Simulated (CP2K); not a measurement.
## Inner-shell spectrum of 2-methoxythiophene

Aim: the absorption lines of gas-phase 2-methoxythiophene (S L₂,₃ edge), atom by atom, and how they depend on functional, basis and the core-level correction.

Method: linear-response TDDFT with core-valence separation, all-electron GAPW, in CP2K 2026.2.

## 1. Starting point

Bond lengths: C1–O2 1.420 Å, O2–C3 1.339 Å, C3–C4 1.384 Å, C4–C5 1.426 Å, C5–C6 1.375 Å, C3–S7 1.719 Å, C6–S7 1.708 Å, C1–H8 1.094 Å, C1–H9 1.095 Å, C1–H10 1.095 Å, C4–H11 1.082 Å, C5–H12 1.083 Å, C6–H13 1.081 Å. Angles: C1–O2–C3 116.5°, O2–C1–H8 108.0°, O2–C1–H9 111.0°, O2–C1–H10 111.0°, H8–C1–H9 108.0°, H8–C1–H10 108.0°, H9–C1–H10 110.7°, O2–C3–C4 131.7°, O2–C3–S7 117.8°, C4–C3–S7 110.5°, C3–C4–C5 113.0°, C3–C4–H11 123.7°, C5–C4–H11 123.3°, C4–C5–C6 111.8°.

## 2. Geometry

The start structure is a rough guess, built from the bonding pattern.

File run.inp:

```
&GLOBAL
  PROJECT mol
  RUN_TYPE GEO_OPT
  PRINT_LEVEL LOW
  PREFERRED_DIAG_LIBRARY SCALAPACK
&END GLOBAL
&MOTION
  &GEO_OPT
    OPTIMIZER BFGS
    MAX_ITER 60
    MAX_FORCE 6.0E-4
    MAX_DR 6.0E-3
    RMS_DR 3.0E-3
  &END GEO_OPT
&END MOTION
&FORCE_EVAL
  &DFT
    BASIS_SET_FILE_NAME BASIS_MOLOPT_UZH
    POTENTIAL_FILE_NAME POTENTIAL_UZH
    CHARGE 0
    &MGRID
      CUTOFF 320
      REL_CUTOFF 40
    &END MGRID
    &SCF
      EPS_SCF 1.0E-6
      MAX_SCF 60
    &END SCF
    &XC
      &XC_FUNCTIONAL PBE
      &END XC_FUNCTIONAL
    &END XC
  &END DFT
  &SUBSYS
    &CELL
      ABC 14 14 14
      PERIODIC XYZ
    &END CELL
    &TOPOLOGY
      &CENTER_COORDINATES
      &END CENTER_COORDINATES
    &END TOPOLOGY
    &COORD
      C    -2.353100   -0.039200    0.149000
      O    -1.349400   -1.042300    0.086200
      C    -0.082400   -0.616000    0.005700
      C     0.459500    0.657100   -0.029600
      C     1.883100    0.655000   -0.119700
      C     2.391700   -0.621900   -0.151000
      S     1.159600   -1.801500   -0.072100
      H    -3.325600   -0.536500    0.211000
      H    -2.346600    0.579700   -0.754600
      H    -2.232700    0.581000    1.043700
      H    -0.131800    1.562500    0.007200
      H     2.499300    1.544800   -0.159400
      H     3.428300   -0.922500   -0.216400
    &END COORD
    &KIND C
      BASIS_SET TZV2P-MOLOPT-PBE-GTH-q4
      POTENTIAL GTH-PBE-q4
    &END KIND
    &KIND O
      BASIS_SET TZV2P-MOLOPT-PBE-GTH-q6
      POTENTIAL GTH-PBE-q6
    &END KIND
    &KIND S
      BASIS_SET TZV2P-MOLOPT-PBE-GTH-q6
      POTENTIAL GTH-PBE-q6
    &END KIND
    &KIND H
      BASIS_SET TZV2P-MOLOPT-PBE-GTH-q1
      POTENTIAL GTH-PBE-q1
    &END KIND
  &END SUBSYS
&END FORCE_EVAL
```

On the command line:

```
$ OMP_NUM_THREADS=2 cp2k.psmp -i run.inp -o run.out
```

Numbers of over 12 decimals in the logs are rounded to 6 here.

Log:

```text
 [... set-up and first SCF ...]
    17 DIIS/Diag.  0.15E-05    1.9     0.00000083       -58.1987414322 -5.63E-12
  *** SCF run converged in    17 steps ***
  Electronic density on regular grids:        -38.0000000040       -0.0000000040
  Core density on regular grids:               37.9999999972       -0.0000000028
  Total charge density on r-space grids:       -0.0000000068
  Total charge density g-space grids:          -0.0000000068
  Overlap energy of the core charge distribution:               2.83014e-06
[...]
Total charge density on r-space grids:        0.0000000184
  Total charge density g-space grids:           0.0000000184
  Overlap energy of the core charge distribution:               2.64637e-06
  Self energy of the core charge distribution:               -140.811005
  Core Hamiltonian energy:                                     41.038981
  Hartree energy:                                              58.150983
  Exchange-correlation energy:                                -16.579734
  Total energy:                                               -58.200773
 ENERGY| Total FORCE_EVAL ( QS ) energy [hartree]            -58.200773
```

The job ended after 5 min (2 threads of Arm Neoverse V1, shared host; peak memory 1.6 GiB).

The optimisation converged. Bond lengths (Å): C1–O2 1.437, O2–C3 1.362, C3–C4 1.380, C3–S7 1.738, C4–C5 1.429, C5–C6 1.372, C6–S7 1.730, C–H 1.085 to 1.101.

## 3. S L₂,₃ edge, PBEh(45%), aug-cc-pVDZ

One atom of each bonding pattern is excited: S7 (bonded to 2 C).

File run.inp:

```
&GLOBAL
  PROJECT mol
  RUN_TYPE ENERGY
  PRINT_LEVEL LOW
  PREFERRED_DIAG_LIBRARY SCALAPACK
&END GLOBAL
&FORCE_EVAL
  &DFT
    BASIS_SET_FILE_NAME EMSL_BASIS_SETS
    POTENTIAL_FILE_NAME POTENTIAL
    AUTO_BASIS RI_XAS MEDIUM
    CHARGE 0
    &MGRID
      CUTOFF 300
      REL_CUTOFF 50
      NGRIDS 5
    &END MGRID
    &QS
      METHOD GAPW
    &END QS
    &POISSON
      PERIODIC NONE
      PSOLVER WAVELET
    &END POISSON
    &SCF
      SCF_GUESS ATOMIC
      EPS_SCF 1.0E-07
      MAX_SCF 60
    &END SCF
    &RELATIVISTIC
      METHOD ZORA
      ZORA_TYPE MP
      TRANSFORMATION ATOM
    &END RELATIVISTIC
    &XC
      &XC_FUNCTIONAL
        &HYB_GGA_XC_PBEH
          _BETA 0.45
        &END HYB_GGA_XC_PBEH
      &END XC_FUNCTIONAL
      &HF
        FRACTION 0.45
        &MEMORY
          MAX_MEMORY 4800
        &END MEMORY
      &END HF
    &END XC
    &XAS_TDP
      &DONOR_STATES
        DEFINE_EXCITED BY_INDEX
        ATOM_LIST 7
        STATE_TYPES 2p
        N_SEARCH 11
        LOCALIZE
      &END DONOR_STATES
      TAMM_DANCOFF T
      N_EXCITED 16
      EXCITATIONS RCS_SINGLET
      EXCITATIONS RCS_TRIPLET
      SOC
      GRID S 150 200
      &KERNEL
        RI_REGION 3
        &XC_FUNCTIONAL
          &HYB_GGA_XC_PBEH
            _BETA 0.45
          &END HYB_GGA_XC_PBEH
        &END XC_FUNCTIONAL
        &EXACT_EXCHANGE
          FRACTION 0.45
        &END EXACT_EXCHANGE
      &END KERNEL
    &END XAS_TDP
    &LOCALIZE
    &END LOCALIZE
  &END DFT
  &SUBSYS
    &CELL
      ABC 15 15 15
      PERIODIC NONE
    &END CELL
    &TOPOLOGY
      &CENTER_COORDINATES
      &END CENTER_COORDINATES
    &END TOPOLOGY
    &COORD
      C    -2.354637   -0.036868    0.146241
      O    -1.357791   -1.069175    0.063751
      C    -0.073586   -0.619771   -0.007655
      C     0.439262    0.661016   -0.030378
      C     1.865622    0.653833   -0.109958
      C     2.403067   -0.608000   -0.144388
      S     1.175599   -1.825224   -0.080829
      H    -3.315541   -0.556968    0.209742
      H    -2.329742    0.601271   -0.750730
      H    -2.201160    0.581823    1.043993
      H    -0.166644    1.561677    0.006900
      H     2.469802    1.558265   -0.141598
      H     3.445748   -0.901879   -0.205091
    &END COORD
    &KIND C
      BASIS_SET aug-cc-pVDZ
      POTENTIAL ALL
    &END KIND
    &KIND O
      BASIS_SET aug-cc-pVDZ
      POTENTIAL ALL
    &END KIND
    &KIND S
      BASIS_SET aug-cc-pVDZ
      POTENTIAL ALL
    &END KIND
    &KIND H
      BASIS_SET aug-cc-pVDZ
      POTENTIAL ALL
    &END KIND
  &END SUBSYS
&END FORCE_EVAL
```

Log:

```text
[banner, memory and clock lines left out]
 [... set-up lines ...]
 [... banner ...]
 TOTAL NUMBERS AND MAXIMUM NUMBERS
  Total number of            - Atomic kinds:                                   4
                             - Atoms:                                         13
                             - Shell sets:                                    86
                             - Shells:                                        95
                             - Primitive Cartesian functions:                168
                             - Cartesian basis functions:                    233
                             - Spherical basis functions:                    219
  Maximum angular momentum of the orbital basis functions:                     2
 SCF PARAMETERS         Density guess:                                    ATOMIC
                        max_scf:                                              60
                        max_scf_history:                                       0
                        max_diis:                                              4
                        eps_scf:                                        1.00E-07
                        eps_scf_history:                                0.00E+00
                        eps_diis:                                       1.00E-01
                        eps_eigval:                                     1.00E-05
                        level_shift [a.u.]:                             0.000000
                        Mixing method:                           DIRECT_P_MIXING
                        No outer SCF
 Extrapolation method: initial_guess
 Number of electrons:                                                         60
 Number of occupied orbitals:                                                 30
 Number of molecular orbitals:                                                30
 Number of orbital functions:                                                219
 Number of independent orbital functions:                                    219
 SCF WAVEFUNCTION OPTIMIZATION
  Step     Update method      Time    Convergence         Total energy    Change
     1 P_Mix/Diag. 0.40E+00   29.0     1.47517125      -670.9379571451 -6.71E+02
     2 P_Mix/Diag. 0.40E+00    5.4     0.94001237      -669.8608628792  1.08E+00
     3 P_Mix/Diag. 0.40E+00    5.5     0.59727782      -669.3704036905  4.90E-01
     4 P_Mix/Diag. 0.40E+00    5.3     0.37279026      -669.1344728669  2.36E-01
     5 P_Mix/Diag. 0.40E+00    5.7     0.22977097      -669.0145616307  1.20E-01
     6 P_Mix/Diag. 0.40E+00    6.2     0.14017191      -668.9506499945  6.39E-02
     7 P_Mix/Diag. 0.40E+00    6.2     0.08470457      -668.9152959642  3.54E-02
     8 DIIS/Diag.  0.20E-02    5.5     0.04893163      -668.8952041348  2.01E-02
     9 DIIS/Diag.  0.23E-03    5.4     0.00010960      -668.8667757226  2.84E-02
    10 DIIS/Diag.  0.18E-03    5.3     0.00079853      -668.8667757739 -5.13E-08
    11 DIIS/Diag.  0.10E-03    5.4     0.00031650      -668.8667759315 -1.58E-07
    12 DIIS/Diag.  0.11E-04    5.5     0.00002307      -668.8667759493 -1.78E-08
    13 DIIS/Diag.  0.79E-05    5.4     0.00001267      -668.8667759498 -4.50E-10
    14 DIIS/Diag.  0.51E-05    5.3     0.00000545      -668.8667759499 -9.37E-11
    15 DIIS/Diag.  0.93E-06    5.4     0.00000123      -668.8667759499 -3.40E-11
    16 DIIS/Diag.  0.38E-06    5.4     0.00000042      -668.8667759499 -2.61E-12
    17 DIIS/Diag.  0.43E-06    5.3     0.00000014      -668.8667759499  2.27E-13
    18 DIIS/Diag.  0.66E-07    5.4     0.00000013      -668.8667759499 -7.96E-13
    19 DIIS/Diag.  0.39E-07    5.3     0.00000005      -668.8667759499  5.68E-13
  *** SCF run converged in    19 steps ***
  Electronic density on regular grids:        -41.8868522556       18.1131477444
  Core density on regular grids:               60.0000000000       -0.0000000000
  Hard and soft densities (Lebedev):         -261.7074733107     -243.5943260536
  Total Rho_soft + Rho1_hard - Rho1_soft      -59.9999995128
  Total charge density (r-space):               0.0000004872
  Total Rho_soft + Rho0_soft (g-space):         0.0000005842
  Overlap energy of the core charge distribution:               9.51181e-06
  Self energy of the core charge distribution:               -398.880189
  Core Hamiltonian energy:                                   -270.374675
  Hartree energy:                                             129.636537
  Exchange-correlation energy:                                -11.758250
  Hartree-Fock Exchange energy:                               -27.570661
  GAPW| Exc from hard and soft atomic rho1:                   -23.899486
  GAPW| local Eh = 1 center integrals:                        -66.020061
  Total energy:                                              -668.866776
  !===========================================================================!
  !                              XAS TDP                                      !
  !    Starting TDDFPT driven X-rays absorption spectroscopy calculations     !
  !===========================================================================!
  # Create and initialize the XAS_TDP environment
 LOCALIZE| The spread relative to a set of orbitals is computed
 LOCALIZE| Orbitals to be localized: Those with index between          1 and       11
 LOCALIZE| Spread defined by the Berry phase operator
 LOCALIZE| Optimal unitary transformation generated by Jacobi algorithm
  XAS_TDP| Reference calculation: Restricted Closed-Shell Kohn-Sham
  XAS_TDP| Tamm-Dancoff Approximation (TDA): On
  XAS_TDP| Transition Dipole Representation: VELOCITY
  XAS_TDP| EPS_PGF_XAS: 1.0E-05 (= EPS_PGF_ORB)
  XAS_TDP| EPS_FILTER: 1.0E-10
  XAS_TDP| Radial Grid(s) Info: Kind,  na,  nr
                                   S, 150, 200
  XAS_TDP| RI Region's Radius:  3.00 Ang
  XAS_TDP| XC Kernel Functional(s) used for the kernel:
 [... set-up lines ...]
  XAS_TDP| Exact Exchange Kernel: Yes
  EXACT_EXCHANGE| Scale: 0.450
  EXACT_EXCHANGE| Potential : Coulomb
  EXACT_EXCHANGE| EPS_SCREENING: 1.0E-08
  XAS_TDP| Overlap matrix occupation:  1.00
  # Localizing core orbitals for better identification
    Spread Functional     sum_in -w_i ln(|z_in|^2)    sum_in w_i(1-|z_in|^2)
                          sum_in w_i(1-|z_in|^2)/n
    Initial Spread (Berry) :                 1.5973418652        1.5943364532
                                             0.1449396776
    Localization by iterative Jacobi rotation
    Localization  for spin   1 converged in   6573 iterations
    Spread Functional     sum_in -w_i ln(|z_in|^2)    sum_in w_i(1-|z_in|^2)
                          sum_in w_i(1-|z_in|^2)/n
    Total Spread (Berry) :                   1.3538306443        1.3521088899
                                             0.1229189900
  # Diagonalize localized MOs wrt the KS matrix in the subspace of each excited
    atom for better donor state identification.
  # Assign the relevant subset of the   11  lowest energy MOs to excited atoms
                    Associated    Associated        Distance to   MO spread (Ang^2)
  Spin  MO index    atom index     atom kind    MO center (Ang)   -w_i ln(|z_ij|^2)
     1         1             7             S          4.326E-06           3.564E-03
     1         8             7             S          2.020E-03           7.641E-02
     1         9             7             S          2.156E-04           6.827E-02
     1        10             7             S          1.898E-03           6.821E-02
     1        11             7             S          3.981E-05           6.808E-02
  # Integrating the xc kernel on the atomic grids ...
      Excited atom, natoms in RI_REGION:
                 7                    7
  # Computing the RI 3-center Coulomb integrals ...
  # Computing the RI 3-center Exchange integrals for batch    1(/   1) of 1 atoms of kind: S
  # Start of calculations for donor state of type 2p for atom   7 of kind S
    The following localized MO(s) have been associated with the donor state(s)
    based on the overlap with the components of a minimal STO basis:
                                             Spin   MO index     overlap(sum)
                                                1          9          1.13751
                                                1         10          1.08586
                                                1         11          1.05127
    The next best overlap for spin 1 is 0.01086 for MO with index    8
    Mulliken population analysis retricted to the associated MO(s) yields:
                                                  Spin  MO index     charge
                                                     1         9      1.003
                                                     1        10      1.002
                                                     1        11      1.000
    Calculations done:
    First singlet XAS excitation energy (eV):                164.706972
    First triplet XAS excitation energy (eV):                164.438286
    First SOC XAS excitation energy (eV):                    164.104491
  !===========================================================================!
  !     End of TDDFPT driven X-rays absorption spectroscopy calculations      !
  !===========================================================================!
 ENERGY| Total FORCE_EVAL ( QS ) energy [hartree]           -668.866776
```

Elapsed: 2.3 min, on 2 threads; peak memory 2.9 GiB.

219 basis functions. The leading line of an atom is its first one with 35 % of the strongest within 2.5 eV of its lowest line over the strength cut. The first lines with a strength over 0.0003, states within 0.01 eV together:

```tsv
atom	energy (eV)	states	strength, one atom
S7 (bonded to 2 C)	164.27	2	0.0021
	164.47	1	0.0009
	164.78	2	0.0005
	164.92	1	0.0010
	165.38	1	0.0016
	165.62	1	0.0022
	165.87	2	0.0003
```

Broadened with Gaussians of full width 0.5 eV, alike atoms added (oscillator strength per eV; rows of zeros left out):

```tsv
E (eV)	sum
164.00	0.002
164.25	0.005
164.50	0.005
164.75	0.004
165.00	0.003
165.25	0.004
165.50	0.007
165.75	0.007
166.00	0.011
166.25	0.019
166.50	0.019
166.75	0.008
167.00	0.004
167.25	0.014
167.50	0.021
167.75	0.011
168.00	0.005
168.25	0.004
168.50	0.005
168.75	0.005
169.00	0.004
169.25	0.004
169.50	0.003
169.75	0.002
170.00	0.002
170.25	0.001
```

## 4. GW2X correction, S L₂,₃ edge

Changed: GW2X switched on. The orbitals of the earlier run with this functional and basis are copied in, so most of the SCF is skipped.

run.inp, as its differences from that of step 3:

```diff
@@ -25,3 +25,3 @@
     &SCF
-      SCF_GUESS ATOMIC
+      SCF_GUESS RESTART
       EPS_SCF 1.0E-07
@@ -72,2 +72,4 @@
       &END KERNEL
+      &GW2X
+      &END GW2X
     &END XAS_TDP
```

Log:

```text
 [... SCF ...]
 Total energy:                                              -668.866776
 [...]
  # Start of calculations for donor state of type 2p for atom   7 of kind S
    The following localized MO(s) have been associated with the donor state(s)
    based on the overlap with the components of a minimal STO basis:
                                             Spin   MO index     overlap(sum)
                                                1          9          1.13751
                                                1         10          1.08586
                                                1         11          1.05127
    The next best overlap for spin 1 is 0.01086 for MO with index    8
    Mulliken population analysis retricted to the associated MO(s) yields:
                                                  Spin  MO index     charge
                                                     1         9      1.003
                                                     1        10      1.002
                                                     1        11      1.000
    - GW2X correction for donor MO with spin  1 and MO index    9:
                             iteration                convergence (eV)
                                     1                        9.149938
                                     2                        1.089669
                                     3                        0.006934
      Final GW2X shift for this donor MO (eV):   2.973859
    - GW2X correction for donor MO with spin  1 and MO index   10:
                             iteration                convergence (eV)
                                     1                        9.158427
[...]
Final GW2X shift for this donor MO (eV):   3.036085
    - GW2X correction for donor MO with spin  1 and MO index   11:
                             iteration                convergence (eV)
[...]
2                        1.103811
                                     3                        0.007130
      Final GW2X shift for this donor MO (eV):   3.040453
    Calculations done:
    First singlet XAS excitation energy (eV):                167.747421
    First triplet XAS excitation energy (eV):                167.413726
    First SOC XAS excitation energy (eV):                    167.096410
    Ionization potentials for XPS (GW2X + SOC):              172.169992
                                                             171.122744
                                                             171.030217
  !===========================================================================!
  !     End of TDDFPT driven X-rays absorption spectroscopy calculations      !
  !===========================================================================!
 ENERGY| Total FORCE_EVAL ( QS ) energy [hartree]           -666.906515
```

Wall time 46 s (2 threads); peak memory 3 GiB.

The closing ENERGY line (-666.907 Ha) differs from the SCF total energy (-668.867 Ha); it is printed after the GW2X step and isn't used here.

The lowest line over the strength cut lies at 167.31 eV, against 164.27 eV (PBEh(45%), aug-cc-pVDZ).

Core ionisation energies at this level: S7 171.03/171.12/172.17 eV; the 2p½ level lies 1.09 eV above the 2p3/2 pair.

(Continued in part 2 of 2.)

[Banner, clock and machine lines of the logs are left out without a mark of their own.]

[Logs are printed without paths, hosts, clocks, repeated set-up lines and the standing remarks that a program may print on its own settings, such as how far it seeks lower states.]

[Hosts, paths, dates, database ids (printed as entryN), source tags and the programs' standing remarks are cut or masked in the printed files.]
